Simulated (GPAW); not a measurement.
**1T-NiSe2 monolayer: simulated STM images**

What would a tunnelling microscope show on 1T-NiSe2 monolayer?

Method: GPAW, PAW setups; layer in a repeated cell with vacuum, relaxation of atoms and in-plane cell, in the first sound run; inputs show where later runs differ, in GPAW 26.7.0.

### 1. The structure

The cell holds 3 atoms: 2 Se and 1 Ni. Its edges and angles: a = 3.550 Å, b = 3.550 Å, c = 20.241 Å, α = 90.0°, β = 90.0°, γ = 120.0°. Vacuum lies along c.

### 2. Relaxing the atoms

Forces are removed first; all later runs use this geometry.

run.py reads:

```python
import json
import numpy as np
from ase import Atoms
from ase.filters import FrechetCellFilter
from ase.optimize import BFGS
from gpaw import GPAW, PW

slab = Atoms(
    ['Se', 'Ni', 'Se'],
    positions=[
        [1.77500, 1.02480, 9.00000],
        [0.00000, 0.00000, 10.12074],
        [-0.00000, 2.04959, 11.24148]],
    cell=[[3.55, 0.0, 0.0], [-1.775, 3.07439, 0.0], [0.0, 0.0, 20.2415]],
    pbc=[True, True, True])

slab.calc = GPAW(mode=PW(600), xc='PBE', kpts={'size': (9, 9, 1), 'gamma': True},
                 occupations={'name': 'fermi-dirac', 'width': 0.05}, nbands='160%',
                 convergence={'density': 1e-05}, maxiter=200,
                 symmetry={'tolerance': 1e-3}, txt='slab.txt')
result = {}
# The in-plane cell is free; stress needs a cell that repeats along all three vectors
path = []
opt = BFGS(FrechetCellFilter(slab, mask=[1, 1, 0, 0, 0, 1]), maxstep=0.2)
opt.attach(lambda: path.append((slab.get_potential_energy(), slab.positions.tolist(), slab.get_forces().tolist())))
result['relaxed'] = bool(opt.run(fmax=0.02, steps=45))
result['path'] = path
result['cell'] = slab.cell.tolist()
print('in-plane lattice', slab.cell.cellpar().round(4)[[0, 1, 5]])
energy = slab.get_potential_energy()
fermi = slab.calc.get_fermi_level()
v = slab.calc.get_electrostatic_potential().mean((0, 1)) - fermi
n = slab.calc.get_pseudo_density().mean((0, 1))
L = slab.cell[2, 2]
z = np.arange(len(v)) * L / len(v)
low, high = slab.positions[:, 2].min(), slab.positions[:, 2].max()
below, above = np.interp([low - 6.8, high + 6.8], z, v)
slopes = [np.interp(x, z, np.gradient(v, z)) for x in (low - 6.8, high + 6.8)]
eps = np.array([[slab.calc.get_eigenvalues(k, s) for k in range(len(slab.calc.get_ibz_k_points()))]
                for s in range(slab.calc.get_number_of_spins())]) - fermi
top, bottom = eps[eps < 0].max(), eps[eps > 0].min()
dipole = slab.get_dipole_moment()[2]
print(f'energy {energy:.4f} eV, Fermi level {fermi:.4f} eV, dipole {dipole:.5f} e A')
print(f'potential 6.8 A off the faces, from the Fermi level: lower {below:.4f} eV, upper {above:.4f} eV')
print(f'slope of the potential there: lower {slopes[0]:.5f}, upper {slopes[1]:.5f} eV/A')
print(f'nearest levels on the mesh: {top:.4f} and {bottom:.4f} eV')
print('magnetic moment', round(slab.get_magnetic_moment(), 3))
result.update(energy=energy, fermi=fermi, dipole=dipole, below=below, above=above, slopes=slopes, edges=[top, bottom],
              z=z.tolist(), v=v.tolist(), n=n.tolist(), positions=slab.positions.tolist(),
              forces=slab.get_forces(apply_constraint=False).tolist(), moments=slab.get_magnetic_moments().tolist())
json.dump(result, open('result.json', 'w'))
```

Started as:

```sh
$ OMP_NUM_THREADS=1 OPENBLAS_NUM_THREADS=1 python run.py
```

Log:

```text
Step          Energy          fmax
BFGS:    0      -14.833905        1.424499
BFGS:    1      -14.899055        1.077530
BFGS:    2      -14.981337        0.244179
BFGS:    3      -14.985184        0.236377
BFGS:    4      -14.989415        0.264440
BFGS:    5      -14.995038        0.224918
BFGS:    6      -14.999152        0.112060
BFGS:    7      -15.000355        0.034967
BFGS:    8      -15.000469        0.005305
in-plane lattice [  3.5395   3.5395 120.    ]
energy -14.9986 eV, Fermi level -1.9108 eV, dipole -0.00003 e A
potential 6.8 A off the faces, from the Fermi level: lower 4.9722 eV, upper 4.9729 eV
slope of the potential there: lower -0.00015, upper -0.00016 eV/A
nearest levels on the mesh: -0.0671 and 0.1391 eV
magnetic moment 0.0
```

The job ended after 5.2 min (1 thread of Arm Neoverse V2, shared host; peak memory 0.33 GiB).

This run has no spin polarisation, although Ni can carry a moment.

This step gave:

```yaml
dipole_along_the_normal: -3.24e-5 e·Å
levels_nearest_the_fermi_level_on_the_mesh: -0.06706, 0.1391 eV from the Fermi level
```

The electrostatic potential energy of an electron (without an applied field's), less the Fermi level, planar mean by z:

| z (Å) | electrostatic potential energy of an electron (without an applied field's), less the Fermi level, planar mean (eV) |
| --- | --- |
| 0.0 | 4.97 |
| 0.5 | 4.97 |
| 1.0 | 4.97 |
| 1.5 | 4.97 |
| 2.0 | 4.97 |
| 2.5 | 4.97 |
| 3.0 | 4.97 |
| 3.5 | 4.97 |
| 4.0 | 4.97 |
| 4.5 | 4.97 |
| 5.0 | 4.97 |
| 5.5 | 4.97 |
| 6.0 | 4.96 |
| 6.5 | 4.92 |
| 7.0 | 4.77 |
| 7.5 | 4.12 |
| 8.0 | 1.35 |
| 8.5 | -8.81 |
| 9.0 | -16.7 |
| 9.5 | -6.78 |
| 10.0 | -8.84 |
| 10.5 | -6.94 |
| 11.0 | -10.9 |
| 11.5 | -16.0 |
| 12.0 | -2.16 |
| 12.5 | 3.25 |
| 13.0 | 4.57 |
| 13.5 | 4.87 |
| 14.0 | 4.95 |
| 14.5 | 4.97 |
| 15.0 | 4.97 |
| 15.5 | 4.97 |
| 16.0 | 4.97 |
| 16.5 | 4.97 |
| 17.0 | 4.97 |
| 17.5 | 4.97 |
| 18.0 | 4.97 |
| 18.5 | 4.97 |
| 19.0 | 4.97 |
| 19.5 | 4.97 |
| 20.0 | 4.97 |

The pseudo valence density, planar mean by z:

z (Å), pseudo valence density, planar mean (e/Å³) and a bar:
```
      5.5       0.00 
      6.0       0.00 
      6.5       0.00 
      7.0       0.01 
      7.5       0.04 #
      8.0       0.16 ###
      8.5       0.33 #####
      9.0       0.27 #####
      9.5       0.55 #########
     10.0       1.78 ##############################
     10.5       0.97 ################
     11.0       0.43 #######
     11.5       0.24 ####
     12.0       0.26 ####
     12.5       0.08 #
     13.0       0.02 
     13.5       0.00 
     14.0       0.00 
     14.5       0.00 
     15.0       0.00
```

The relaxation lowered the energy of the cell by 0.166 eV (energies extrapolated to zero smearing; the optimiser's log prints free energies). The largest force left on a free atom is 0.0053 eV/Å.

### 3. The slab's potential

With the geometry fixed, the planar mean of the potential gives the vacuum level on each side.

This step: GPAW, PAW setups; slab in vacuum (GPAW 26.7.0).

The cell differs from the one that the last finished run ended in (c 20.241 → 20.495 Å).

run.py reads:

```python
import json
import numpy as np
from ase import Atoms
from ase.dft.stm import STM
from gpaw import GPAW, PW

slab = Atoms(
    ['Se', 'Ni', 'Se'],
    positions=[
        [1.76973, 1.02176, 9.00000],
        [-0.00000, -0.00000, 10.24768],
        [0.00000, 2.04351, 11.49535]],
    cell=[[3.53947, 0.0, 0.0], [-1.76973, 3.06527, 0.0], [0.0, 0.0, 20.4954]],
    pbc=[True, True, False])

slab.calc = GPAW(mode=PW(400), xc='PBE', kpts={'size': (9, 9, 1), 'gamma': True},
                 occupations={'name': 'fermi-dirac', 'width': 0.05}, nbands='160%',
                 convergence={'density': 1e-05}, maxiter=200,
                 poissonsolver={'dipolelayer': 'xy'},
                 symmetry={'tolerance': 1e-3}, txt='slab.txt')
result = {}
energy = slab.get_potential_energy()
fermi = slab.calc.get_fermi_level()
v = slab.calc.get_electrostatic_potential().mean((0, 1)) - fermi
n = slab.calc.get_pseudo_density().mean((0, 1))
L = slab.cell[2, 2]
z = np.arange(len(v)) * L / len(v)
low, high = slab.positions[:, 2].min(), slab.positions[:, 2].max()
below, above = np.interp([low - 6.8, high + 6.8], z, v)
slopes = [np.interp(x, z, np.gradient(v, z)) for x in (low - 6.8, high + 6.8)]
eps = np.array([[slab.calc.get_eigenvalues(k, s) for k in range(len(slab.calc.get_ibz_k_points()))]
                for s in range(slab.calc.get_number_of_spins())]) - fermi
top, bottom = eps[eps < 0].max(), eps[eps > 0].min()
dipole = slab.get_dipole_moment()[2]
print(f'energy {energy:.4f} eV, Fermi level {fermi:.4f} eV, dipole {dipole:.5f} e A')
print(f'potential 6.8 A off the faces, from the Fermi level: lower {below:.4f} eV, upper {above:.4f} eV')
print(f'slope of the potential there: lower {slopes[0]:.5f}, upper {slopes[1]:.5f} eV/A')
print(f'nearest levels on the mesh: {top:.4f} and {bottom:.4f} eV')
print('magnetic moment', round(slab.get_magnetic_moment(), 3))
result.update(energy=energy, fermi=fermi, dipole=dipole, below=below, above=above, slopes=slopes, edges=[top, bottom],
              z=z.tolist(), v=v.tolist(), n=n.tolist(), positions=slab.positions.tolist(),
              forces=slab.get_forces(apply_constraint=False).tolist(), moments=slab.get_magnetic_moments().tolist())

# Images need the states of the whole zone, up to time reversal
slab.calc = slab.calc.fixed_density(symmetry={'point_group': False}, txt='states.txt', nbands='250%',
                                    convergence={'bands': 'CBM+1.3'})
stm = STM(slab)
result['stm'] = []
for bias in [-1.0, 1.0]:
    height = high + 3.0
    current = stm.get_averaged_current(bias, height)
    x, y, h = stm.scan(bias, current)
    i, f = divmod(height / L * stm.ldos.shape[2], 1)
    I = abs((1 - f) * stm.ldos[:, :, int(i)] + f * stm.ldos[:, :, int(i) + 1])
    print(f'bias {bias} V: mean current at 3.0 A {current:.4e}, corrugation {np.ptp(h):.4f} A')
    result['stm'].append(dict(bias=bias, current=current, h=(h - high).tolist(), I=I.tolist()))
json.dump(result, open('result.json', 'w'))
```

Log:

```text
energy -14.9414 eV, Fermi level -1.9488 eV, dipole -0.00024 e A
potential 6.8 A off the faces, from the Fermi level: lower 4.9696 eV, upper 4.9771 eV
slope of the potential there: lower -0.00003, upper 0.00003 eV/A
nearest levels on the mesh: -0.0685 and 0.1403 eV
magnetic moment 0.0
bias -1.0 V: mean current at 3.0 A 9.1664e-05, corrugation 0.3320 A
bias 1.0 V: mean current at 3.0 A 1.4284e-04, corrugation 0.3567 A
```

It took 1.8 min on 1 thread; peak memory 0.35 GiB.

This step gave:

| Item | Value |
| --- | --- |
| dipole along the normal | -2.44e-4 e·Å |
| levels nearest the Fermi level on the mesh | -0.06850, 0.1403 eV from the Fermi level |
| upper work function | 4.977 eV |
| lower work function | 4.970 eV |
| corrugation -1 | 0.3320 Å |
| corrugation 1 | 0.3567 Å |

Table of electrostatic potential energy of an electron (without an applied field's), less the Fermi level, planar mean by z:

| z (Å) | electrostatic potential energy of an electron (without an applied field's), less the Fermi level, planar mean (eV) |
| --- | --- |
| 0.0 | 4.97 |
| 0.5 | 4.97 |
| 1.0 | 4.97 |
| 1.5 | 4.97 |
| 2.0 | 4.97 |
| 2.5 | 4.97 |
| 3.0 | 4.97 |
| 3.5 | 4.97 |
| 4.0 | 4.97 |
| 4.5 | 4.97 |
| 5.0 | 4.97 |
| 5.5 | 4.97 |
| 6.0 | 4.96 |
| 6.5 | 4.93 |
| 7.0 | 4.82 |
| 7.5 | 4.37 |
| 8.0 | 2.46 |
| 8.5 | -5.18 |
| 9.0 | -17.6 |
| 9.5 | -8.16 |
| 10.0 | -7.95 |
| 10.5 | -7.91 |
| 11.0 | -8.25 |
| 11.5 | -17.6 |
| 12.0 | -5.05 |
| 12.5 | 2.49 |
| 13.0 | 4.39 |
| 13.5 | 4.83 |
| 14.0 | 4.94 |
| 14.5 | 4.97 |
| 15.0 | 4.97 |
| 15.5 | 4.98 |
| 16.0 | 4.98 |
| 16.5 | 4.98 |
| 17.0 | 4.98 |
| 17.5 | 4.98 |
| 18.0 | 4.98 |
| 18.5 | 4.98 |
| 19.0 | 4.98 |
| 19.5 | 4.98 |
| 20.0 | 4.98 |

The pseudo valence density, planar mean by z:

| z (Å) | pseudo valence density, planar mean (e/Å³) |
| --- | --- |
| 5.5 | 1.0e-4 |
| 6.0 | 3.9e-4 |
| 6.5 | 0.00158 |
| 7.0 | 0.00649 |
| 7.5 | 0.0281 |
| 8.0 | 0.117 |
| 8.5 | 0.314 |
| 9.0 | 0.218 |
| 9.5 | 0.482 |
| 10.0 | 1.42 |
| 10.5 | 1.40 |
| 11.0 | 0.480 |
| 11.5 | 0.215 |
| 12.0 | 0.312 |
| 12.5 | 0.115 |
| 13.0 | 0.0276 |
| 13.5 | 0.00642 |
| 14.0 | 0.00156 |
| 14.5 | 3.8e-4 |
| 15.0 | 1.0e-4 |

Tip height over the top atom over a1 and a2. Sample bias -1 V, constant current at the mean current 3.0 Å over the top atom.

Values in Å, 12 rows by 16 columns, each cell a mean:
```
2.86 2.89 2.93 2.97 3.01 3.04 3.07 3.08 3.08 3.06 3.03 3.00 2.96 2.92 2.87 2.85
2.90 2.94 2.98 3.03 3.07 3.10 3.12 3.12 3.11 3.09 3.05 3.01 2.96 2.92 2.88 2.87
2.96 3.00 3.05 3.09 3.13 3.15 3.16 3.15 3.13 3.09 3.05 3.00 2.96 2.92 2.90 2.91
2.99 3.04 3.09 3.13 3.15 3.16 3.16 3.15 3.12 3.08 3.03 2.98 2.95 2.92 2.92 2.95
3.02 3.07 3.11 3.14 3.16 3.16 3.15 3.13 3.09 3.04 3.00 2.96 2.93 2.93 2.95 2.98
3.03 3.08 3.11 3.13 3.14 3.13 3.12 3.09 3.04 3.00 2.96 2.93 2.92 2.93 2.96 2.99
3.02 3.06 3.08 3.09 3.09 3.07 3.05 3.02 2.98 2.95 2.92 2.91 2.91 2.93 2.96 2.99
3.00 3.02 3.03 3.04 3.03 3.02 3.00 2.97 2.94 2.92 2.90 2.90 2.91 2.93 2.96 2.98
2.96 2.97 2.97 2.97 2.96 2.95 2.94 2.93 2.92 2.91 2.91 2.91 2.91 2.93 2.94 2.95
2.92 2.92 2.92 2.92 2.92 2.92 2.93 2.93 2.93 2.93 2.93 2.93 2.93 2.92 2.92 2.92
2.86 2.86 2.87 2.89 2.91 2.93 2.95 2.97 2.98 2.98 2.97 2.96 2.94 2.92 2.89 2.87
2.84 2.85 2.88 2.91 2.95 2.98 3.00 3.01 3.02 3.01 3.00 2.98 2.95 2.92 2.88 2.85
```
Columns: a1 from 0 to 0.944; rows upwards: a2 from 0 to 0.944.

Local density of states summed over the bias window over a1 and a2. Sample bias -1 V, constant height 3.0 Å over the top atom.

Ten even steps from '_' (0.67 × 1e-4 arbitrary) to '@' (1.40 × 1e-4 arbitrary):
```
______..::--==++++++++==--::..______
____..::==++****##****++==::..______
....::==++**##%%%%##**++==::....____
..::==++**%%%%@@%%%%**++==::....__..
::--++**%%@@@@@@@@%%**++--::........
--==**##%%@@@@@@%%##**==--::......::
--++**%%@@@@@@@@%%**++--::........::
==++##%%%%@@%%%%##++==--::......::--
==++**##%%%%##**++==--::........::--
==++**********++==--::..........::--
--==++++++++==----::....____....::--
----======----::::....______....::::
::::::::::::::........____........::
....................................
..____..............................
__________......::::::::::......____
________....::::--------::::....____
______....::----======----::....____
```
Columns: a1 from 0 to 0.944; rows upwards: a2 from 0 to 0.944.

Tip height over the top atom over a1 and a2. Sample bias 1 V, constant current at the mean current 3.0 Å over the top atom.

Ten even steps from '_' (2.83 Å) to '@' (3.19 Å):
```
__..::--==++****####****++==--::..__
..::--==++**##%%%%%%##**++==--::....
::--==++##%%%%%%%%%%%%##++==--::....
--==++##%%%%@@@@@@%%%%##++==--::..::
==++**%%%%@@@@@@@@%%%%**++==::::::::
==**##%%@@@@@@@@@@%%##**==--::..::--
++**%%%%@@@@@@@@%%%%**++--::....::--
++##%%%%@@@@@@%%%%##++==::......::==
++##%%%%%%%%%%%%##++==--........--==
++**##%%%%%%##**++==--..______..--==
++****####****++==--..________..--==
==++++++++++==--::..__________..::--
============--::....________....::--
----------::::......______......::::
::::::::::::....................::::
..........::::::::------::::::::....
____....::::----========----::::....
____..::--====++++++++++====--::..__
```
Columns: a1 from 0 to 0.944; rows upwards: a2 from 0 to 0.944.

Local density of states summed over the bias window over a1 and a2. Sample bias 1 V, constant height 3.0 Å over the top atom.

Ten even steps from '0' (0.99 × 1e-4 arbitrary) to '9' (2.34 × 1e-4 arbitrary):
```
001223455554322100
012345666665432100
123456788765432100
124568898865421101
235689999865321111
346789998764321112
356899998653211112
456889886542110112
456788765421000012
456666654210000012
345555432100000012
334443321000000012
223322211000000112
122211110000000111
111111111000011111
000001111111111100
000011222222221100
000112334443321100
```
Columns: a1 from 0 to 0.944; rows upwards: a2 from 0 to 0.944.

The potential is flat to 3.5e-5 eV/Å where it is read, so the vacuum is wide enough.

### 4. A changed run

One more run, with changed settings.

run.py, as its differences from that of step 3:

```diff
@@ -3,3 +3,2 @@
 from ase import Atoms
-from ase.dft.stm import STM
 from gpaw import GPAW, PW
@@ -16,4 +15,4 @@
 slab.calc = GPAW(mode=PW(400), xc='PBE', kpts={'size': (9, 9, 1), 'gamma': True},
-                 occupations={'name': 'fermi-dirac', 'width': 0.05}, nbands='160%',
-                 convergence={'density': 1e-05}, maxiter=200,
+                 occupations={'name': 'fermi-dirac', 'width': 0.05}, nbands='80%',
+                 convergence={'density': 1e-05}, maxiter=75,
                  poissonsolver={'dipolelayer': 'xy'},
@@ -42,16 +41,2 @@
               forces=slab.get_forces(apply_constraint=False).tolist(), moments=slab.get_magnetic_moments().tolist())
-
-# Images need the states of the whole zone, up to time reversal
-slab.calc = slab.calc.fixed_density(symmetry={'point_group': False}, txt='states.txt', nbands='250%',
-                                    convergence={'bands': 'CBM+1.3'})
-stm = STM(slab)
-result['stm'] = []
-for bias in [-1.0, 1.0]:
-    height = high + 3.0
-    current = stm.get_averaged_current(bias, height)
-    x, y, h = stm.scan(bias, current)
-    i, f = divmod(height / L * stm.ldos.shape[2], 1)
-    I = abs((1 - f) * stm.ldos[:, :, int(i)] + f * stm.ldos[:, :, int(i) + 1])
-    print(f'bias {bias} V: mean current at 3.0 A {current:.4e}, corrugation {np.ptp(h):.4f} A')
-    result['stm'].append(dict(bias=bias, current=current, h=(h - high).tolist(), I=I.tolist()))
 json.dump(result, open('result.json', 'w'))
```

Log:

```text
ValueError: Too few bands!  Electrons: 28.0, bands: 80%
```

Elapsed: 0.79 s, on 1 thread; peak memory 0.1 GiB.

The program refused the input before any cycle.

The program's message: “ValueError: Too few bands! Electrons: 28.0, bands: 80%”

The change that led to it: nbands = "80 % of the filled bands".

### 5. Results

```
work function, upper and lower face : 4.977 and 4.970 eV
dipole along the normal             : -2.4e-4 e Å, near the numerical noise
corrugation at -1 V                 : 0.332 Å
corrugation at 1 V                  : 0.357 Å
```

In words: The tip height varies by 0.33 to 0.36 Å over the cell, much the same at every bias tried. Negative sample bias images filled states, positive bias empty ones. The images are of Tersoff-Hamann type: an s-wave tip, no tip-sample forces, heights closer than in a microscope. The small printed dipole stands for a step of 4.1 meV from the lower to the upper face, and the probes find 7.5 meV; values this small are near the numerical noise of both. The runs had no spin polarisation, so a magnetic state, which thin layers of d-metal atoms can have, wasn't tested. The layer's cell and atoms come from the relaxation; spin-orbit coupling and temperature are left out.

[Logs are printed without paths, hosts, clocks, repeated set-up lines and the standing remarks that a program may print on its own settings, such as how far it seeks lower states.]

[Hosts, paths, dates, database ids (printed as entryN), source tags and the programs' standing remarks are cut or masked in the printed files.]
